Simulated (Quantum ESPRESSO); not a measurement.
# Complex bands of TlCl (caesium chloride type) under compression and tension, part 3 of 4

How does squeezing or stretching TlCl (caesium chloride type) change its quality as a tunnel barrier?

Quantum ESPRESSO 7.5; plane-wave DFT, PBE, GBRV ultrasoft pseudopotentials.

So far: Set-up; Ground state, a = 3.727 Å; Complex band structure, a = 3.727 Å; Self-consistent run, a = 3.846 Å.

The structure was built from a prototype and need not be the compound's stable phase.

### 5. Complex bands with pwcond.x, a = 3.846 Å

Level of this step: complex band structure by pwcond; plane-wave DFT, PBE, GBRV ultrasoft pseudopotentials (Quantum ESPRESSO).

The input, a1.cbs.in:

```
&inputcond
  outdir = './out'
  prefixl = 'a1.scf'
  band_file = 'a1.cbs'
  ikind = 0
  ewind = 4.0
  epsproj = 1e-05
  nz1 = 7
  energy0 = 7.02
  denergy = -0.27
/
3
  0.00000000 0.00000000 1.00000000
  0.50000000 0.00000000 1.00000000
  0.50000000 0.50000000 1.00000000
31
```

Started as:

```bash
> OMP_NUM_THREADS=1 mpirun -n 2 pwcond.x -in a1.cbs.in > a1.cbs.out
```

Output:

```text
[banner, memory and clock lines left out]
Program PWCOND v.7.5 starts
[citation notice left out]

[...]
./out/a1.scf.save/

[...]
negative rho (up, down):  6.773E-02 0.000E+00
     Reading collected, re-writing distributed wavefunctions

===== INPUT FILE containing the left lead =====

     GEOMETRY:

     lattice parameter (alat)  =       7.2679  a.u.
     the volume                =     383.9056 (a.u.)^3
     the cross section         =      52.8222 (a.u.)^2
     l of the unit cell        =       1.0000 (alat)
[...]
0.3689542  -0.0000000   6.7500000
[... further energies and points left out ...]
---  E-Ef =   -0.8100000  k =    0.5000000   0.5000000
---  ie =         30  ik =          3
 Nchannels of the left tip =            0
 Right moving states:
   k1(2pi/a)   k2(2pi/a)   E-Ef (eV)
 Left moving states:
   k1(2pi/a)   k2(2pi/a)   E-Ef (eV)

---  E-Ef =   -1.0800000  k =    0.5000000   0.5000000
---  ie =         31  ik =          3
 Nchannels of the left tip =            1
 Right moving states:
   k1(2pi/a)   k2(2pi/a)   E-Ef (eV)
  -0.0764874  -0.0000000  -1.0800000
 Left moving states:
   k1(2pi/a)   k2(2pi/a)   E-Ef (eV)
   0.0764873  -0.0000000  -1.0800000

[...]
```

Elapsed: 29 s, on 2 MPI ranks of Intel Xeon 6975P-C (Granite Rapids), shared host; peak memory 0.16 GiB; 58 s of CPU time.

This step gave:

```
peak of the smallest κ at the zone centre : 0.169 Å⁻¹
peak of the smallest κ at (1/2, 0)        : 0.251 Å⁻¹
peak of the smallest κ at (1/2, 1/2)      : 0.315 Å⁻¹
```

K across = (0, 0) in the cell's reciprocal vectors; values within 0.0025 1/Å of each other count once, columns are sorted by size at each energy, a dash where no further value was kept. Im kz of the slowest decaying states against energy, zero at the highest filled level of the SCF mesh:

```tsv
energy (eV)	decay 1 (Å⁻¹)	decay 2 (Å⁻¹)	decay 3 (Å⁻¹)
-1.08	0.628	1.43	1.50
-0.81	0.346	0.634	1.44
-0.27	0.528	0.643	1.45
0.00	0.014	0.576	0.645
0.54	0.157	0.634	0.647
0.81	0.169	0.647	0.652
1.35	0.157	0.643	0.673
1.62	0.134	0.64	0.678
1.89	0.095	0.636	0.679
2.43	0.626	0.674	1.31
2.70	0.619	0.668	1.29
3.24	0.605	0.648	1.26
3.51	0.596	0.634	1.24
4.05	0.577	0.599	1.21
4.32	0.566	0.578	1.19
4.59	0.553	1.17	1.17
5.13	0.492	0.528	1.06
5.40	0.453	0.513	1.01
5.94	0.347	0.481	0.888
6.21	0.268	0.463	0.823
6.75	0.424	0.676	0.995
7.02	0.403	0.589	0.97
```

### 6. Ground state, a = 3.965 Å

The input, a2.scf.in:

```
&control
  prefix = 'a2.scf'
  outdir = './out'
  pseudo_dir = './pseudo'
  calculation = 'scf'
  tprnfor = .true.
/
&system
  ibrav = 0
  nat = 2
  ntyp = 2
  ecutwfc = 40
  ecutrho = 200
  occupations = 'fixed'
  nbnd = 14
/
&electrons
  conv_thr = 1e-09
  mixing_beta = 0.6
  electron_maxstep = 120
/
ATOMIC_SPECIES
  Tl  204.3800  tl_pbe_v1.2.uspp.F.UPF
  Cl  35.4500  cl_pbe_v1.4.uspp.F.UPF
CELL_PARAMETERS angstrom
  3.96500000000000 0.00000000000000 0.00000000000000
  0.00000000000000 3.96500000000000 0.00000000000000
  0.00000000000000 0.00000000000000 3.96500000000000
ATOMIC_POSITIONS crystal
  Tl  0.000000000000 0.000000000000 0.000000000000
  Cl  0.500000000000 0.500000000000 0.500000000000
K_POINTS automatic
  6 6 6 0 0 0
```

Started as:

```bash
> OMP_NUM_THREADS=1 mpirun -n 2 pw.x -nk 2 -in a2.scf.in > a2.scf.out
```

Output:

```text
[banner, memory and clock lines left out]
Program PWSCF v.7.5 starts
[...]
Message from routine setup:
[...]
number of electrons       =        20.00
     number of Kohn-Sham states=           14
     kinetic-energy cutoff     =      40.0000  Ry
     charge density cutoff     =     200.0000  Ry
[...]
number of k points=    20
[...]
Dense  grid:    20005 G-vectors     FFT dimensions: (  36,  36,  36)
[...]
negative rho (up, down):  6.879E-02 0.000E+00
     Starting wfcs are   13 randomized atomic wfcs +    1 random wfcs
[...]
negative rho (up, down):  6.904E-02 0.000E+00
[...]
estimated scf accuracy    <       0.10360195 Ry
[...]
negative rho (up, down):  6.827E-02 0.000E+00
[...]
estimated scf accuracy    <       0.02841049 Ry
[...]
negative rho (up, down):  6.763E-02 0.000E+00
[...]
estimated scf accuracy    <       0.00075845 Ry
[...]
negative rho (up, down):  6.762E-02 0.000E+00
[...]
estimated scf accuracy    <       0.00002464 Ry
[...]
negative rho (up, down):  6.759E-02 0.000E+00
[...]
estimated scf accuracy    <       0.00000282 Ry
[...]
negative rho (up, down):  6.758E-02 0.000E+00
[...]
estimated scf accuracy    <       0.00000174 Ry
[...]
negative rho (up, down):  6.758E-02 0.000E+00
[...]
estimated scf accuracy    <          5.2E-09 Ry
[...]
negative rho (up, down):  6.758E-02 0.000E+00
[...]
highest occupied, lowest unoccupied level (ev):     4.0637    6.3740
!    total energy              =    -178.39865245 Ry
     estimated scf accuracy    <          8.6E-10 Ry
[...]
one-electron contribution =     -35.02026444 Ry
     hartree contribution      =      30.11834221 Ry
     xc contribution           =     -71.46720029 Ry
     ewald contribution        =    -102.02952993 Ry
     convergence has been achieved in   8 iterations
     negative rho (up, down):  6.758E-02 0.000E+00
[...]
Total force =     0.000000     Total SCF correction =     0.000000
[...]
```

Wall time 4 s (2 MPI ranks); peak memory 0.19 GiB; 7.5 s of CPU time.

Read from the output:

* free energy: -2427.2373 eV
* valence top, on the run's zero: 4.064 eV
* conduction bottom, on the run's zero: 6.374 eV
* gap by band count: 2.310 eV

The run needed 8 iterations to bring the estimated error under 1e-09 Ry.

### 7. Complex band structure, a = 3.965 Å

a2.cbs.in, as its differences from the input of step 5:

```diff
@@ -2,4 +2,4 @@
   outdir = './out'
-  prefixl = 'a1.scf'
-  band_file = 'a1.cbs'
+  prefixl = 'a2.scf'
+  band_file = 'a2.cbs'
   ikind = 0
```

Started as:

```bash
> OMP_NUM_THREADS=1 mpirun -n 2 pwcond.x -in a2.cbs.in > a2.cbs.out
```

Output:

```text
[banner, memory and clock lines left out]
Program PWCOND v.7.5 starts
[citation notice left out]

[...]
./out/a2.scf.save/

[...]
negative rho (up, down):  6.758E-02 0.000E+00
     Reading collected, re-writing distributed wavefunctions

===== INPUT FILE containing the left lead =====

     GEOMETRY:

     lattice parameter (alat)  =       7.4928  a.u.
     the volume                =     420.6551 (a.u.)^3
     the cross section         =      56.1415 (a.u.)^2
     l of the unit cell        =       1.0000 (alat)
[...]
---  E-Ef =   -0.8100000  k =    0.5000000   0.5000000
---  ie =         30  ik =          3
 Nchannels of the left tip =            1
 Right moving states:
   k1(2pi/a)   k2(2pi/a)   E-Ef (eV)
  -0.1138945  -0.0000000  -0.8100000
 Left moving states:
   k1(2pi/a)   k2(2pi/a)   E-Ef (eV)
   0.1138945   0.0000000  -0.8100000

---  E-Ef =   -1.0800000  k =    0.5000000   0.5000000
---  ie =         31  ik =          3
 Nchannels of the left tip =            1
 Right moving states:
   k1(2pi/a)   k2(2pi/a)   E-Ef (eV)
  -0.2251920  -0.0000000  -1.0800000
 Left moving states:
   k1(2pi/a)   k2(2pi/a)   E-Ef (eV)
   0.2251919   0.0000000  -1.0800000

[...]
```

Run time: 34 s. Hardware: 2 MPI ranks; peak memory 0.17 GiB.

This step gave:

* peak of the smallest κ at the zone centre: 0.196 Å⁻¹
* energy of the peak at the zone centre: 1.08 eV
* peak of the smallest κ at (1/2, 0): 0.259 Å⁻¹
* peak of the smallest κ at (1/2, 1/2): 0.353 Å⁻¹

K across = (0, 0) in the cell's reciprocal vectors; values within 0.0025 1/Å of each other count once, columns are sorted by size at each energy, a dash where no further value was kept. The Im kz of the slowest decaying states by energy, zero at the highest filled level of the SCF mesh:

```tsv
energy (eV)	decay 1 (Å⁻¹)	decay 2 (Å⁻¹)	decay 3 (Å⁻¹)
-1.08	0.521	1.47	1.50
-0.81	0.563	1.48	1.49
-0.27	0.467	0.603	1.46
0.00	0.015	0.541	0.614
0.54	0.18	0.625	0.628
0.81	0.194	0.632	0.65
1.35	0.187	0.635	0.68
1.62	0.169	0.635	0.688
1.89	0.138	0.633	0.692
2.43	0.627	0.69	1.30
2.70	0.622	0.685	1.29
3.24	0.61	0.667	1.25
3.51	0.602	0.654	1.23
4.05	0.585	0.62	1.20
4.32	0.575	0.599	1.18
4.59	0.564	0.574	1.15
5.13	0.511	0.539	1.05
5.40	0.471	0.525	0.997
5.94	0.358	0.494	0.887
6.21	0.269	0.477	0.828
6.75	0.439	0.697	0.967
7.02	0.418	0.621	0.938
```

K across = (1/2, 0) in the cell's reciprocal vectors; values within 0.0025 1/Å of each other count once, columns are sorted by size at each energy, a dash where no further value was kept. The Im kz of the slowest decaying states by energy, zero at the highest filled level of the SCF mesh:

```tsv
energy (eV)	decay 1 (Å⁻¹)	decay 2 (Å⁻¹)	decay 3 (Å⁻¹)
-1.08	0.886	1.12	1.14
-0.81	0.513	1.11	1.12
-0.54	0.137	0.638	1.09
-0.27	0.195	0.847	1.07
0.00	0.008	0.229	0.939
0.27	0.22	0.248	0.993
0.54	0.258	0.312	1.02
0.81	0.259	0.384	0.999
1.08	0.253	0.448	0.979
1.35	0.238	0.51	0.958
1.62	0.215	0.575	0.937
1.89	0.177	0.652	0.917
2.16	0.111	0.761	0.895
2.43	0.874	0.896	0.954
2.70	0.853	0.871	0.922
2.97	0.831	0.844	0.881
3.24	0.81	0.816	0.837
3.51	0.786	0.789	1.05
3.78	0.69	0.754	0.768
4.05	0.515	0.72	0.747
4.32	0.388	0.684	0.726
4.59	0.245	0.644	0.706
4.86	0.074	0.601	0.685
5.13	0.159	0.554	0.664
5.40	0.203	0.5	0.643
5.67	0.231	0.439	0.621
5.94	0.25	0.365	0.599
6.21	0.261	0.267	0.576
6.48	0.084	0.265	0.552
6.75	0.127	0.264	0.527
7.02	0.174	0.258	0.501
```

K across = (1/2, 1/2) in the cell's reciprocal vectors; values within 0.0025 1/Å of each other count once, columns are sorted by size at each energy, a dash where no further value was kept. Table of Im kz of the slowest decaying states by energy, zero at the highest filled level of the SCF mesh:

```tsv
energy (eV)	decay 1 (Å⁻¹)	decay 2 (Å⁻¹)	decay 3 (Å⁻¹)
-1.08	0.295	0.336	1.59
-0.81	0.347	1.58	1.64
-0.54	0.189	0.353	0.379
-0.27	0.297	0.355	0.399
0.00	0.353	0.361	0.411
0.27	0.347	0.405	0.415
0.54	0.338	0.414	0.437
0.81	0.327	0.407	0.462
1.08	0.312	0.395	0.481
1.35	0.293	0.378	0.496
1.62	0.272	0.355	0.507
1.89	0.245	0.325	0.515
2.16	0.212	0.286	0.521
2.43	0.171	0.233	0.524
2.70	0.109	0.152	0.526
3.24	0.524	1.38	1.57
3.51	0.521	1.36	1.56
3.78	0.516	1.34	1.55
4.05	0.51	1.33	1.54
4.32	0.502	1.31	1.54
4.59	0.493	1.29	1.53
4.86	0.089	0.483	1.27
5.13	0.194	0.471	1.25
5.40	0.253	0.457	1.23
5.67	0.295	0.442	1.21
5.94	0.328	0.425	1.19
6.21	0.354	0.407	1.17
6.48	0.375	0.386	1.15
6.75	0.362	0.392	1.13
7.02	0.336	0.406	1.10
```

### 8. Ground state, a = 4.084 Å

a3.scf.in, as its differences from the input of step 6:

```diff
@@ -1,3 +1,3 @@
 &control
-  prefix = 'a2.scf'
+  prefix = 'a3.scf'
   outdir = './out'
@@ -25,5 +25,5 @@
 CELL_PARAMETERS angstrom
-  3.96500000000000 0.00000000000000 0.00000000000000
-  0.00000000000000 3.96500000000000 0.00000000000000
-  0.00000000000000 0.00000000000000 3.96500000000000
+  4.08400000000000 0.00000000000000 0.00000000000000
+  0.00000000000000 4.08400000000000 0.00000000000000
+  0.00000000000000 0.00000000000000 4.08400000000000
 ATOMIC_POSITIONS crystal
```

Started as:

```bash
> OMP_NUM_THREADS=1 mpirun -n 2 pw.x -nk 2 -in a3.scf.in > a3.scf.out
```

Output:

```text
[banner, memory and clock lines left out]
Program PWSCF v.7.5 starts
[...]
Message from routine setup:
[...]
number of electrons       =        20.00
     number of Kohn-Sham states=           14
     kinetic-energy cutoff     =      40.0000  Ry
     charge density cutoff     =     200.0000  Ry
[...]
number of k points=    20
[...]
Dense  grid:    21975 G-vectors     FFT dimensions: (  36,  36,  36)
[...]
negative rho (up, down):  6.779E-02 0.000E+00
     Starting wfcs are   13 randomized atomic wfcs +    1 random wfcs
[...]
negative rho (up, down):  6.811E-02 0.000E+00
[...]
estimated scf accuracy    <       0.12141154 Ry
[...]
negative rho (up, down):  6.728E-02 0.000E+00
[...]
estimated scf accuracy    <       0.03626109 Ry
[...]
negative rho (up, down):  6.666E-02 0.000E+00
[...]
estimated scf accuracy    <       0.00100325 Ry
[...]
negative rho (up, down):  6.665E-02 0.000E+00
[...]
estimated scf accuracy    <       0.00002610 Ry
[...]
negative rho (up, down):  6.661E-02 0.000E+00
[...]
estimated scf accuracy    <       0.00000256 Ry
[...]
negative rho (up, down):  6.661E-02 0.000E+00
[...]
estimated scf accuracy    <       0.00000118 Ry
[...]
negative rho (up, down):  6.660E-02 0.000E+00
[...]
estimated scf accuracy    <       0.00000018 Ry
[...]
negative rho (up, down):  6.660E-02 0.000E+00
[...]
estimated scf accuracy    <          1.6E-09 Ry
[...]
negative rho (up, down):  6.660E-02 0.000E+00
[...]
highest occupied, lowest unoccupied level (ev):     3.0553    5.5167
!    total energy              =    -178.39433353 Ry
     estimated scf accuracy    <          2.4E-10 Ry
[...]
one-electron contribution =     -39.73053738 Ry
     hartree contribution      =      31.82666202 Ry
     xc contribution           =     -71.43387487 Ry
     ewald contribution        =     -99.05658330 Ry
     convergence has been achieved in   9 iterations
     negative rho (up, down):  6.660E-02 0.000E+00
[...]
Total force =     0.000000     Total SCF correction =     0.000000
[...]
```

Run time: 4.5 s. Hardware: 2 MPI ranks; peak memory 0.2 GiB.

Numbers from this step:

```
free energy                          : -2427.1786 eV
valence top, on the run's zero       : 3.055 eV
conduction bottom, on the run's zero : 5.517 eV
gap by band count                    : 2.461 eV
```

### 9. Complex band structure, a = 4.084 Å

a3.cbs.in, as its differences from the input of step 7:

```diff
@@ -2,4 +2,4 @@
   outdir = './out'
-  prefixl = 'a2.scf'
-  band_file = 'a2.cbs'
+  prefixl = 'a3.scf'
+  band_file = 'a3.cbs'
   ikind = 0
```

Started as:

```bash
> OMP_NUM_THREADS=1 mpirun -n 2 pwcond.x -in a3.cbs.in > a3.cbs.out
```

Output:

```text
[banner, memory and clock lines left out]
Program PWCOND v.7.5 starts
[citation notice left out]

[...]
./out/a3.scf.save/

[...]
negative rho (up, down):  6.660E-02 0.000E+00
     Reading collected, re-writing distributed wavefunctions

===== INPUT FILE containing the left lead =====

     GEOMETRY:

     lattice parameter (alat)  =       7.7176  a.u.
     the volume                =     459.6781 (a.u.)^3
     the cross section         =      59.5620 (a.u.)^2
     l of the unit cell        =       1.0000 (alat)
[...]
---  E-Ef =   -0.8100000  k =    0.5000000   0.5000000
---  ie =         30  ik =          3
 Nchannels of the left tip =            1
 Right moving states:
   k1(2pi/a)   k2(2pi/a)   E-Ef (eV)
  -0.2418924  -0.0000000  -0.8100000
 Left moving states:
   k1(2pi/a)   k2(2pi/a)   E-Ef (eV)
   0.2418923   0.0000000  -0.8100000

---  E-Ef =   -1.0800000  k =    0.5000000   0.5000000
---  ie =         31  ik =          3
 Nchannels of the left tip =            1
 Right moving states:
   k1(2pi/a)   k2(2pi/a)   E-Ef (eV)
  -0.3758162  -0.0000000  -1.0800000
 Left moving states:
   k1(2pi/a)   k2(2pi/a)   E-Ef (eV)
   0.3758161   0.0000000  -1.0800000

[...]
```

Elapsed: 38 s, on 2 MPI ranks; peak memory 0.17 GiB; 76 s of CPU time.

Numbers from this step:

* peak of the smallest κ at the zone centre: 0.222 Å⁻¹
* peak of the smallest κ at (1/2, 0): 0.268 Å⁻¹
* peak of the smallest κ at (1/2, 1/2): 0.374 Å⁻¹

K across = (0, 0) in the cell's reciprocal vectors; values within 0.0025 1/Å of each other count once, columns are sorted by size at each energy, a dash where no further value was kept. Im kz of the slowest decaying states against energy, zero at the highest filled level of the SCF mesh:

```tsv
energy (eV)	decay 1 (Å⁻¹)	decay 2 (Å⁻¹)	decay 3 (Å⁻¹)
-1.08	0.422	0.471	1.51
-0.81	0.193	0.214	0.382
-0.54	0.507	1.48	1.52
-0.27	0.363	0.55	1.46
0.00	0.019	0.492	0.576
0.27	0.164	0.565	0.593
0.54	0.204	0.606	0.612
0.81	0.22	0.615	0.645
1.08	0.222	0.621	0.668
1.35	0.214	0.625	0.684
1.62	0.197	0.628	0.695
1.89	0.17	0.628	0.701
2.16	0.129	0.627	0.703
2.43	0.043	0.625	0.702
2.70	0.622	0.698	1.28
3.24	0.612	0.681	1.24
3.51	0.606	0.669	1.22
3.78	0.598	0.654	1.20
4.05	0.589	0.635	1.18
4.32	0.58	0.614	1.16
4.59	0.569	0.588	1.12
4.86	0.558	1.08	1.12
5.13	0.522	0.545	1.03
5.40	0.478	0.531	0.985
5.67	0.423	0.517	0.935
5.94	0.349	0.501	0.882
6.21	0.231	0.483	0.827
6.48	0.465	0.768	0.96
6.75	0.444	0.704	0.928
7.02	0.423	0.634	0.893
```

(Continued in part 4 of 4.)

[Logs are printed without paths, hosts, clocks, repeated set-up lines and the standing remarks that a program may print on its own settings, such as how far it seeks lower states.]

[Hosts, paths, dates, database ids (printed as entryN), source tags and the programs' standing remarks are cut or masked in the printed files.]

[Maps of the electrostatic potential energy from the unnamed code leave out the sawtooth potential of an applied field or a dipole correction, so their vacuum need not be flat; planar profiles and work functions include it.]
